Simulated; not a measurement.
# Simulated STM of Ti2NO2 MXene, 3 layers, AB

What would an STM show on Ti2NO2 MXene, 3 layers, AB at several biases?

Main program and level: unnamed code; plane-wave DFT, LDA, built-in PAW, in the first sound run; inputs show where later runs differ.

## 1. Starting point

The cell holds 15 atoms: 6 O, 6 Ti and 3 N. Cell: a = 3.029 Å, b = 3.029 Å, c = 70.848 Å, α = 90.0°, β = 90.0°, γ = 120.0°. Vacuum lies along c.

Coordinates:

```cif
data_structure
_symmetry_space_group_name_H-M 'P 1'
_symmetry_Int_Tables_number 1
_cell_length_a 3.0287
_cell_length_b 3.0287
_cell_length_c 70.8475
_cell_angle_alpha 90.000
_cell_angle_beta 90.000
_cell_angle_gamma 120.000
_cell_volume 562.83
loop_
_atom_site_label
_atom_site_type_symbol
_atom_site_fract_x
_atom_site_fract_y
_atom_site_fract_z
_atom_site_occupancy
O1 O 0.33333 0.66667 0.35922 1
Ti2 Ti 0.66667 0.33333 0.37564 1
N3 N 0.00000 0.00000 0.39250 1
Ti4 Ti 0.33333 0.66667 0.40937 1
O5 O 0.66667 0.33333 0.42579 1
O6 O 0.66667 0.33333 0.46672 1
Ti7 Ti 0.00000 0.00000 0.48313 1
N8 N 0.33333 0.66667 0.50000 1
Ti9 Ti 0.66667 0.33333 0.51687 1
O10 O 0.00000 0.00000 0.53328 1
O11 O 0.33333 0.66667 0.57421 1
Ti12 Ti 0.66667 0.33333 0.59063 1
N13 N 0.00000 0.00000 0.60750 1
Ti14 Ti 0.33333 0.66667 0.62436 1
O15 O 0.66667 0.33333 0.64078 1
```

## 2. Relaxation

The starting cell is a guess, so the in-plane lattice and the atoms are relaxed first, with the slab cut off from its images along the normal.

The input, input.yaml:

```yaml
crystal:
  lattice:
    - [3.02874, 0.0, 0.0]
    - [-1.51437, 2.6229657815, 0.0]
    - [0.0, 0.0, 70.8475240034]
  atoms:
    - { symbol: O, position: [0.3333333333, 0.6666666667, 0.3592221515] }
    - { symbol: Ti, position: [0.6666666667, 0.3333333333, 0.3756357181], spin: 1.0 }
    - { symbol: "N", position: [0.0, 0.0, 0.3925037757] }
    - { symbol: Ti, position: [0.3333333333, 0.6666666667, 0.4093718332], spin: 1.0 }
    - { symbol: O, position: [0.6666666667, 0.3333333333, 0.4257853998] }
    - { symbol: O, position: [0.6666666667, 0.3333333333, 0.4667183758] }
    - { symbol: Ti, position: [0.0, 0.0, 0.4831319425], spin: 1.0 }
    - { symbol: "N", position: [0.3333333333, 0.6666666667, 0.5] }
    - { symbol: Ti, position: [0.6666666667, 0.3333333333, 0.5168680575], spin: 1.0 }
    - { symbol: O, position: [0.0, 0.0, 0.5332816242] }
    - { symbol: O, position: [0.3333333333, 0.6666666667, 0.5742146002] }
    - { symbol: Ti, position: [0.6666666667, 0.3333333333, 0.5906281668], spin: 1.0 }
    - { symbol: "N", position: [0.0, 0.0, 0.6074962243] }
    - { symbol: Ti, position: [0.3333333333, 0.6666666667, 0.6243642819], spin: 1.0 }
    - { symbol: O, position: [0.6666666667, 0.3333333333, 0.6407778485] }
  periodic: [true, true, false]
magnetization:
  spin_polarized: true
kpoints:
  mp_grid: { grid: [10, 10, 1] }
hamiltonian:
  xc: lda
scf:
  occupations: { method: fermi_dirac, width: 0.05 }
  convergence: { dr2_threshold: 1.0e-09 }
relax:
  f_tol: 0.015
  max_steps: 90
  cell: {}
output:
  write_potential: true
  write_density: true
  volumetric_format: npy
```

On the command line:

```bash
dft run input.yaml --threads 4 --pin off --max-ram 6144MiB --backend cpu --events-out ev --progress --plain --runs-dir out
```

Numbers of over 12 decimals in the logs are rounded to 6 here.

Log:

```text
Warning: relax.cell: scf.convergence.dr2_threshold = 1e-9 eV is looser than the 1.67251266742e-10 eV advised for a relaxation that steers and ends on the stress (1e-10 eV for each atom of the cell: 15, times the square of relax.cell.stress_2d_tol = 0.05 N/m over 29.9 Å (the atoms' height at the walk's start and 5 Å past either face), 1.670e-2 GPa, over a crystal's default 0.05). What an SCF threshold leaves in a stress goes as its square root, and in the free energy as the threshold itself, and one threshold admits the most on a small cell: [figures from the program's tests cut] Set scf.convergence.dr2_threshold to 1.67251266742e-10 eV or tighter. [rest of the remark cut]
Engine: dft, aarch64-unknown-linux-gnu
Pseudopotentials: kind: paw
Pseudopotential: O, paw, valence charge 6, recommended cutoff 420 eV (normal), O.paw
Pseudopotential: Ti, paw, valence charge 12, recommended cutoff 420 eV (normal), Ti.paw
Pseudopotential: N, paw, valence charge 5, recommended cutoff 420 eV (normal), N.paw
Functional definition: SPW92
  exchange = slater_x
  correlation = pw_c
Crystal: 15 atoms, lattice volume = 562.833 Å³
Basis set: ecut = 420 eV, 10869 PW (Γ)
Bands: 80, of which v1, the nominal top of the filled ones, is band 62 counted from 1 (61 counted from 0)
Symmetry: 6 space group operations
Space group: P3m1 (ITA 156), of the structure as read, at distance tolerance 8.3e-5 Å
Magnetic group: BNS 156.49 (UNI 1279), of the structure as read, at distance tolerance 8.3e-5 Å
k-points: 14 of 100 (time reversal used)
Non-local potential: O, projectors of the file, l = 0: 2, l = 1: 2, l = 2: 1
Non-local potential: Ti, projectors of the file, l = 0: 3, l = 1: 2, l = 2: 3, l = 3: 1
Non-local potential: N, projectors of the file, l = 0: 2, l = 1: 2, l = 2: 1
PAW form: soft (Blöchl's): semilocal exchange-correlation on the pseudo side does not see the compensation charge
PAW frozen core: O, regenerated for the run's functional, and the local potential with it (the file was generated under x = pbe(κ = 0.804, μ = 0.219515), c = pbe(β = 0.066725))
PAW frozen core: Ti, regenerated for the run's functional, and the local potential with it (the file was generated under x = pbe(κ = 0.804, μ = 0.219515), c = pbe(β = 0.066725))
PAW frozen core: N, regenerated for the run's functional, and the local potential with it (the file was generated under x = pbe(κ = 0.804, μ = 0.219515), c = pbe(β = 0.066725))
PAW one-centre angular grid: O, 110 points (default); XC on 64 Gauss nodes
PAW one-centre angular grid: Ti, 590 points (default); XC on 64 Gauss nodes
PAW one-centre angular grid: N, 110 points (default); XC on 64 Gauss nodes
Initial density: superposition of atomic densities (neutral atoms: chi_scale 0, normalization atom)
Starting moments: Σ|m| = 6 μB on 6 of 15 sites
Initial wavefunctions: pseudopotential atomic-orbital guess
Functional: x = slater, c = lda
SCF iter   1: F=—  HF=-19190.763037 eV  |F-HF|=—  |Δ(HF+E_count)|=         —  Δρ=6.05e-2 (↑6.05e-2 ↓4.50e-2)  dr2=7.05e1  dr2_m=1.46e0  M=1.974 μB ∫|m|=2.383 μB  β_m=0.30  ethr=3.10e-3  ⟨swp⟩=10.3  Hψ=13416  notcnv=0  defer=8
Mixer restart at iter 1: flushing history
preconditioner: auto → LDOS  [metal: Δε(μ)=0.011 eV  Ē_g=10.681 eV  σ=0.050 eV  W_gap=0.06  n_scr=46 (ndim 8)  ℏωp=13.6 eV  f_vac=0.676  D(μ)=5.41/eV (n_scr^D=28)]
spin=Collinear: LDOS preconditioning applied to the charge; magnetization (m = ρ↑ − ρ↓) channel mixes plain (no charge-response kernel on spin).
SCF iter   2: F=—  HF=-19177.826183 eV  |F-HF|=—  |Δ(HF+E_count)|=    1.29e1  Δρ=3.16e-2 (↑3.16e-2 ↓2.02e-2)  dr2=1.73e1  dr2_m=7.27e-1  M=1.700 μB ∫|m|=2.236 μB  β_m=0.42  ethr=3.10e-3  ⟨swp⟩=5.7  Hψ=6800  notcnv=0  defer=209
SCF iter   3: F=—  HF=-19174.074758 eV  |F-HF|=—  |Δ(HF+E_count)|=    3.75e0  Δρ=9.48e-3 (↑9.48e-3 ↓8.61e-3)  dr2=5.93e-1  dr2_m=1.95e-1  M=1.105 μB ∫|m|=1.689 μB  β_m=0.57  ethr=3.10e-3  ⟨swp⟩=5.1  Hψ=6134  notcnv=0  defer=215
SCF iter   4: F=—  HF=-19174.331111 eV  |F-HF|=—  |Δ(HF+E_count)|=   2.56e-1  Δρ=5.17e-3 (↑5.17e-3 ↓2.16e-3)  dr2=1.31e-1  dr2_m=5.59e-2  M=0.607 μB ∫|m|=1.020 μB  β_m=0.63  ethr=4.82e-4  ⟨swp⟩=5.5  Hψ=5480  notcnv=0  defer=159
SCF iter   5: F=—  HF=-19174.446464 eV  |F-HF|=—  |Δ(HF+E_count)|=         —  Δρ=3.17e-3 (↑1.97e-3 ↓3.17e-3)  dr2=2.17e-2  dr2_m=3.25e-2  M=0.046 μB ∫|m|=0.246 μB  β_m=0.63  ethr=1.07e-4  ⟨swp⟩=3.6  Hψ=5158  notcnv=0  defer=159
SCF iter   6: F=—  HF=-19174.439990 eV  |F-HF|=—  |Δ(HF+E_count)|=   6.47e-3  Δρ=1.40e-3 (↑5.10e-4 ↓1.40e-3)  dr2=1.65e-2  dr2_m=2.84e-3  M=0.009 μB ∫|m|=0.102 μB  β_m=0.71  ethr=1.76e-5  ⟨swp⟩=3.0  Hψ=3986  notcnv=0  defer=159
SCF iter   7: F=—  HF=-19174.436926 eV  |F-HF|=—  |Δ(HF+E_count)|=   3.06e-3  Δρ=2.65e-4 (↑2.65e-4 ↓2.28e-4)  dr2=4.86e-4  dr2_m=2.35e-4  M=0.002 μB ∫|m|=0.035 μB  β_m=0.76  ethr=1.34e-5  ⟨swp⟩=3.1  Hψ=4394  notcnv=0  defer=159
SCF iter   8: F=—  HF=-19174.437273 eV  |F-HF|=—  |Δ(HF+E_count)|=   3.47e-4  Δρ=1.39e-4 (↑1.39e-4 ↓1.19e-4)  dr2=3.65e-4  dr2_m=3.26e-5  M=0.000 μB ∫|m|=0.012 μB  β_m=0.70  ethr=3.95e-7  ⟨swp⟩=3.5  Hψ=5045  notcnv=0  defer=159
SCF iter   9: F=—  HF=-19174.437267 eV  |F-HF|=—  |Δ(HF+E_count)|=   5.66e-6  Δρ=4.65e-5 (↑4.65e-5 ↓3.42e-5)  dr2=1.77e-5  dr2_m=4.29e-6  M=-0.000 μB ∫|m|=0.004 μB  β_m=0.71  ethr=2.97e-7  ⟨swp⟩=2.8  Hψ=3515  notcnv=0  defer=159
SCF iter  10: F=—  HF=-19174.437266 eV  |F-HF|=—  |Δ(HF+E_count)|=   1.17e-6  Δρ=1.44e-5 (↑1.44e-5 ↓1.16e-5)  dr2=1.81e-6  dr2_m=5.15e-7  M=-0.000 μB ∫|m|=0.001 μB  β_m=0.73  ethr=1.44e-8  ⟨swp⟩=3.3  Hψ=5021  notcnv=0  defer=159
SCF iter  11: F=—  HF=-19174.437271 eV  |F-HF|=—  |Δ(HF+E_count)|=   4.82e-6  Δρ=5.21e-6 (↑5.04e-6 ↓5.21e-6)  dr2=7.88e-7  dr2_m=6.42e-8  M=-0.000 μB ∫|m|=0.000 μB  β_m=0.82  ethr=1.47e-9  ⟨swp⟩=3.4  Hψ=4653  notcnv=0  defer=159
SCF iter  12: F=—  HF=-19174.437272 eV  |F-HF|=—  |Δ(HF+E_count)|=   1.51e-6  Δρ=1.91e-6 (↑1.91e-6 ↓1.75e-6)  dr2=7.02e-8  dr2_m=4.19e-9  M=-0.000 μB ∫|m|=0.000 μB  β_m=0.72  ethr=6.41e-10  ⟨swp⟩=2.7  Hψ=3225  notcnv=0  defer=159
SCF iter  13: F=—  HF=-19174.437272 eV  |F-HF|=—  |Δ(HF+E_count)|=   3.14e-8  Δρ=5.78e-7 (↑5.78e-7 ↓4.88e-7)  dr2=6.86e-9  dr2_m=9.91e-10  M=-0.000 μB ∫|m|=0.000 μB  β_m=0.84  ethr=5.70e-11  ⟨swp⟩=3.1  Hψ=4848  notcnv=0  defer=159
SCF iter  14: F=—  HF=-19174.437272 eV  |F-HF|=—  |Δ(HF+E_count)|=  3.75e-10  Δρ=3.28e-7 (↑1.73e-7 ↓3.28e-7)  dr2=2.11e-9  dr2_m=1.41e-10  M=-0.000 μB ∫|m|=0.000 μB  β_m=0.82  ethr=5.58e-12  ⟨swp⟩=3.2  Hψ=4437  notcnv=0  defer=159
[...]
SCF iter   1: F=—  HF=-19178.093402 eV  |F-HF|=—  |Δ(HF+E_count)|=         —  Δρ=5.64e-6 (↑5.64e-6 ↓5.63e-6)  dr2=1.23e-7  dr2_m=1.07e-11  M=-0.000 μB ∫|m|=0.000 μB  β_m=0.65  ethr=8.10e-8  ⟨swp⟩=7.7  Hψ=25736  notcnv=0
preconditioner: auto → LDOS  [metal: Δε(μ)=0.009 eV  Ē_g=9.503 eV  σ=0.050 eV  W_gap=0.05  n_scr=42 (ndim 8)  ℏωp=14.0 eV  f_vac=0.702  D(μ)=9.14/eV (n_scr^D=38)]
spin=Collinear: LDOS preconditioning applied to the charge; magnetization (m = ρ↑ − ρ↓) channel mixes plain (no charge-response kernel on spin).
SCF iter   2: F=—  HF=-19178.093553 eV  |F-HF|=—  |Δ(HF+E_count)|=   1.51e-4  Δρ=1.78e-6 (↑1.78e-6 ↓1.77e-6)  dr2=2.00e-8  dr2_m=2.40e-12  M=-0.000 μB ∫|m|=0.000 μB  β_m=0.58  ethr=1.00e-10  ⟨swp⟩=4.9  Hψ=7144  notcnv=0
SCF iter   3: F=—  HF=-19178.093553 eV  |F-HF|=—  |Δ(HF+E_count)|=   7.04e-9  Δρ=4.45e-7 (↑4.45e-7 ↓4.44e-7)  dr2=2.07e-9  dr2_m=4.19e-13  M=-0.000 μB ∫|m|=0.000 μB  β_m=0.61  ethr=1.62e-11  ⟨swp⟩=3.6  Hψ=4827  notcnv=0
SCF iter   4: F=-19178.093553 eV  HF=-19178.093553 eV  |F-HF|=3.38e-9  |Δ(HF+E_count)|=   1.96e-9  Δρ=9.86e-8 (↑9.86e-8 ↓9.61e-8)  dr2=1.65e-10  dr2_m=7.29e-14  M=-0.000 μB ∫|m|=0.000 μB  ethr=1.00e-12  ⟨swp⟩=14.4  Hψ=19352  notcnv=0
the starting moments were not kept: the SCF closed with an absolute magnetisation of 7.5e-7 μB, where they sum to 6 μB in size (6 sites). That is at most 0.1 of that sum. Measured as dr2_m measures the in/out step, that magnetisation stands 3.6e-14 eV from none, at or under the dr2_threshold of 1.0e-9 eV: it is no larger than a step whose dr2_m would equal this threshold.
SCF 14 converged in 4 iterations: F = -19178.093553 eV  dr2 = 1.65e-10
relax step  14: F+E_penalty+E_count = -19178.09355260 eV  Δ(F+E_penalty+E_count) = +1.628e-3 eV  max|allowed force component| = 3.423e-3 eV/Å  Δτ_max = 0.0000 Å  P = +0.018 N/m  Ω = 530.417 Å³  fix = [c, alpha, beta]  reactions: c +0.000 N/m  stress off target by 1.81e-2 N/m on what of the cell is left free  SCF on the basis re-selected at this cell (its energy is not comparable with the rows above)  (4 SCF iters)
basis re-selected at this cell: Δ(F+E_penalty+E_count) = +1.628e-3 eV, ΔP = -0.025 N/m vs the last step (what re-selecting the basis moved, of the pressure what is left beyond the Pulay correction that the steps carried, after the strain that the cell walked since its last selection, with what the two solves' SCF thresholds leave and, on support functions, any second-order correction that the steps lacked; it is no m [...]
WARN: The output density's exchange-correlation potential varies sharply where the density is thin. Do not read a vacuum level from v_tot or v_xc, or from such a field of the output density. On a cell that repeats whose density bears no net charge and no dipole along the vacuum's axis use v_es (v_loc + v_h of the components); under efield.dipole_correction with no amplitude use v_es + v_field, which holds any externa [...]
SCF converged after 4 iterations
Magnetization: -0.0000 μB (61.5000 up, 61.5000 down)
Absolute magnetization: 0.0000 μB (∫|ρ↑−ρ↓|, with the PAW one-centre terms)
Spin contamination: 0.0000 ħ² per cell (⟨S²⟩ above its minimum at these occupations)
Per-site moments (μB) at R_I (Å): [(-2.576229825191158e-9, 0.799206), (-3.580251646556037e-8, 0.799206), (2.5552220803289952e-8, 0.867937), (-3.69295220370878e-8, 0.799370), (2.1524444697725136e-10, 0.799370), (-2.5234271956426227e-8, 0.799306), (-5.3737188911813816e-8, 0.799306), (3.7614699670241676e-8, 0.867880), (-7.263269704540349e-8, 0.799424), (1.888661136810125e-8, 0.799424), (1.4728140238615846e-8, 0.799448), (-7.475164728054066e-8, 0.799448), (4.242008958385277e-8, 0.867894), (-6.183408482357e-8, 0.799180), (-1.81479570595741e-8, 0.799180)]
Free energy (F): -19178.093553 eV
Harris-Foulkes:  -19178.093553 eV  (|F-HF|=3.38e-9)
Internal energy: -19178.019145 eV  (E = F + TS)
E sigma→0 (E₀):  -19178.056349 eV
Entropy (-TS):   -0.074407 eV (-4.960 meV/atom)
Fermi energy:    -6.102224 eV
--- Per-component energies (eV) ---
  E_band       = -3251.541528
  E_kinetic    = 3092.227528
  E_local      = -1977266.248185  (includes V_loc(G=0)·N_el)
  E_nonlocal   = 490.620997
  E_hartree    = 986631.026867
  E_xc         = -1205.575344
  E_vxc        = -1533.263100  (∫ρ·V_xc dr)
  E_paw        = -7222.204041  (= ΣΔE_a)
  E_vpaw       = -1296.945476  (= ΣTr[D̂ρ^β])
  E_aug_tail   = 0.016058  (compensation charges beyond the density's cutoff)
  E_ewald      = 976299.339610
  E_core_change = 2.777363  (= ΣΔE_core)
  E_smearing   = -0.074407  (= −TS)
  E_closure    = -0.000000  (closes the sum)
  Σ components = -19178.093553   (vs F -19178.093553, Δ=0.00e0)
--- Forces (eV/Å), atoms counted from 1 ---
  atom   1  O      0.00000000     0.00000000    -0.00097121
  atom   2  Ti     0.00000000     0.00000000    -0.00263292
  atom   3  N      0.00000000    -0.00000000     0.00022710
  atom   4  Ti     0.00000000    -0.00000000     0.00287058
  atom   5  O      0.00000000    -0.00000000     0.00166533
  atom   6  O     -0.00000000     0.00000000    -0.00120580
  atom   7  Ti     0.00000000     0.00000000    -0.00321660
  atom   8  N      0.00000000     0.00000000     0.00003462
  atom   9  Ti     0.00000000    -0.00000000     0.00333437
  atom  10  O      0.00000000    -0.00000000     0.00068839
  atom  11  O      0.00000000     0.00000000    -0.00096812
  atom  12  Ti     0.00000000     0.00000000    -0.00326122
  atom  13  N      0.00000000    -0.00000000     0.00000119
  atom  14  Ti    -0.00000000    -0.00000000     0.00351535
  atom  15  O      0.00000000    -0.00000000     0.00130875
  max |Σ_I F_I| component: 1.39e-3 eV/Å
--- 2D stress c σ (N/m, compression-positive) ---
        0.018107      -0.000000       0.000000
        0.000000       0.018107       0.000000
        0.000000       0.000000       0.000000
  P = ½ c Tr σ = 0.0181 N/m
--- Band table (eV; the first three rows and the last of 28) ---
  k-point 0 ↑: bands = [... 58 lower, -8.3506, -8.3506, -6.0646, -6.0646, -6.0609, -6.0609, -6.0572, -6.0572, ... 14 higher]
  k-point 1 ↑: bands = [... 58 lower, -8.6601, -8.4817, -5.9794, -5.9706, -5.9604, -5.6895, -5.6858, -5.6828, ... 14 higher]
  k-point 2 ↑: bands = [... 58 lower, -8.7013, -8.6289, -6.2167, -6.1867, -6.1557, -5.2731, -5.2664, -5.2599, ... 14 higher]
  k-point 13 ↓: bands = [... 58 lower, -9.8322, -9.6828, -5.5640, -5.5480, -5.5336, -5.0917, -5.0569, -5.0307, ... 14 higher]
  the weakly bound empty levels are not read free of the cell's end (no_gap_told)
--- Relaxed structure (12 steps of the walk, 11 accepted, 2 SCFs on fresh bases) ---
  F+E_penalty+E_count = -19178.09355260 eV   max|allowed force component| = 3.423e-3 eV/Å   (the final SCF, on the basis selected at the relaxed cell)
  cell:  # Å, volume = 530.4167 Å³
    - [2.940228, 0, 0]
    - [-1.470114, 2.546312, 0]
    - [0, 0, 70.8475240034]
  atoms:
    - { symbol: O, position: [0.333333, 0.666667, 0.367817] }
    - { symbol: Ti, position: [0.666667, 0.333333, 0.380999] }
    - { symbol: N, position: [-1.3026308039393702e-17, -1.8503717076819063e-17, 0.398546] }
    - { symbol: Ti, position: [0.333333, 0.666667, 0.416094] }
    - { symbol: O, position: [0.666667, 0.333333, 0.429287] }
    - { symbol: O, position: [0.666667, 0.333333, 0.471161] }
    - { symbol: Ti, position: [-1.720297659949231e-17, -1.8503717076816632e-17, 0.484350] }
    - { symbol: N, position: [0.333333, 0.666667, 0.501894] }
    - { symbol: Ti, position: [0.666667, 0.333333, 0.519440] }
    - { symbol: O, position: [-1.881496122418073e-17, -1.850371707681667e-17, 0.532637] }
    - { symbol: O, position: [0.333333, 0.666667, 0.568814] }
    - { symbol: Ti, position: [0.666667, 0.333333, 0.582013] }
    - { symbol: N, position: [-2.5127357288157563e-17, -1.850371707681432e-17, 0.599560] }
    - { symbol: Ti, position: [0.333333, 0.666667, 0.617105] }
    - { symbol: O, position: [0.666667, 0.333333, 0.630285] }
```

The job ended after 24 min (4 threads of Arm Neoverse N1, shared host; peak memory 1.7 GiB; 1.5 h of CPU time).

The steps of the relaxation:

| step | energy less that of the first step (eV) | largest force component (eV/Å) | volume (Å³) |
| --- | --- | --- | --- |
| 1 | 0.0000 | 3.7319 | 562.83 |
| 2 | -3.4940 | 0.8481 | 538.51 |
| 3 | -3.6527 | 0.2964 | 527.43 |
| 4 | -3.6714 | 0.0362 | 531.73 |
| 5 | -3.6743 | 0.0327 | 531.61 |
| 6 | -3.6860 | 0.0252 | 531.44 |
| 7 | -3.6888 | 0.0242 | 531.28 |
| 8 | -3.6869 | 0.0449 | 531.16 |
| 9 | -3.6899 | 0.0037 | 531.39 |
| 10 | -3.6899 | 0.0050 | 531.49 |
| 11* | -3.6557 | 0.0053 | 531.49 |
| 12 | -3.6579 | 0.0179 | 530.36 |
| 13 | -3.6579 | 0.0034 | 530.42 |
| 14* | -3.6563 | 0.0034 | 530.42 |

Relaxation steps marked * repeat the geometry before them on a plane-wave basis chosen anew for their cell, so energy and pressure can jump there. Relaxation step 8 was tried and not accepted.

The run keeps the 6 symmetry operations that it works with, so distortions that break them were not tested.

| cell as run | before | after | change |
| --- | --- | --- | --- |
| a (Å) | 3.029 | 2.940 | -2.9 % |
| b (Å) | 3.029 | 2.940 | -2.9 % |

The atoms that moved most (Å, along periodic axes as changes of fractional coordinates times the final cell, across vacuum about the mean position):

| atom | dx | dy | dz | length |
| --- | --- | --- | --- | --- |
| O15 | 0.000 | 0.000 | -0.743 | 0.743 |
| Ti12 | 0.000 | 0.000 | -0.610 | 0.610 |
| O1 | 0.000 | 0.000 | 0.609 | 0.609 |
| N13 | 0.000 | 0.000 | -0.562 | 0.562 |
| Ti14 | 0.000 | 0.000 | -0.514 | 0.514 |
| Ti4 | 0.000 | 0.000 | 0.476 | 0.476 |
| N3 | 0.000 | 0.000 | 0.428 | 0.428 |
| O11 | 0.000 | 0.000 | -0.383 | 0.383 |

This step gave:

```yaml
energy_at_zero_smearing: -19178.0563 eV
```

The lattice constant a goes from 3.029 to 2.940 Å.

(Continued in part 2 of 3.)

[Logs are printed without paths, hosts, clocks, repeated set-up lines and the standing remarks that a program may print on its own settings, such as how far it seeks lower states.]

[Hosts, paths, dates, database ids (printed as entryN), source tags and the programs' standing remarks are cut or masked in the printed files.]
